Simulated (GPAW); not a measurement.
InBi (honeycomb monolayer), treated twice.

The cell holds 2 atoms: 1 In and 1 Bi. Its edges and angles: a = 4.657 Å, b = 4.657 Å, c = 11.400 Å, α = 90.0°, β = 90.0°, γ = 120.0°. Vacuum lies along c.

```
In Bi
1.0
     4.65696    0.00000    0.00000
    -2.32848    4.03304    0.00000
     0.00000    0.00000   11.40000
In Bi
1 1
Cartesian
  0.0000 2.6887 5.2932
  2.3285 1.3443 6.1071
```

The structure was relaxed with LDA. The runs that relaxed it are not among those shown. Spin-orbit coupling is left out unless a run names it.

The first (GPAW, one-shot HSE06 on LDA, PAW, 6×6×1 mesh, static) moved the gap on the mesh from 0.19 eV to 0.65 eV.

Question: What gap does the second give (GPAW, G0W0 on LDA, PAW, 6×6×1 mesh, 161 bands, screening to 48 eV, full frequency, Hilbert transform)?

0.63 eV, that is −0.02 eV from the first. The hybrid holds a fixed share of exchange, while G0W0 computes the screening of this system.

These stock PAW sets were not made for GW.

In the G0W0 run levels were corrected at 1 k point alone, so a gap called «on the mesh» is the least over those, and an edge elsewhere would be missed.

Measured cost of this study's runs, whether or not they are used above (GPAW, InBi, 2 atoms, cutoff 450 eV), all on 4 MPI ranks of Arm Neoverse V2, shared host:

| run | level | k-mesh | bands | screening cutoff | frequencies | wall time |
| --- | --- | --- | --- | --- | --- | --- |
| SCF | LDA | 9×9×1 | – | – | – | 6.5 s |
| states at fixed density | LDA | 6×6×1 | 357 | – | – | 2.4 min |
| G0W0 | LDA | 6×6×1 | 161 | 48 eV | full frequency | 51 s |
| hybrid levels | HSE06 on LDA | 6×6×1 | – | – | – | 2.9 s |

Each time is that of one step. Some steps read the files of earlier runs, which need not all be listed here.

[Paths, hosts, dates, memory and timing lines, banners, echoed tables and standing remarks are left out of the program output.]

[Logs are printed without paths, hosts, clocks, repeated set-up lines and the standing remarks that a program may print on its own settings, such as how far it seeks lower states.]

[Runs of the session that timed out or met a known fault of the program may be left out.]

[Hosts, paths, dates, database ids (printed as entryN), source tags and the programs' standing remarks are cut or masked in the printed files.]
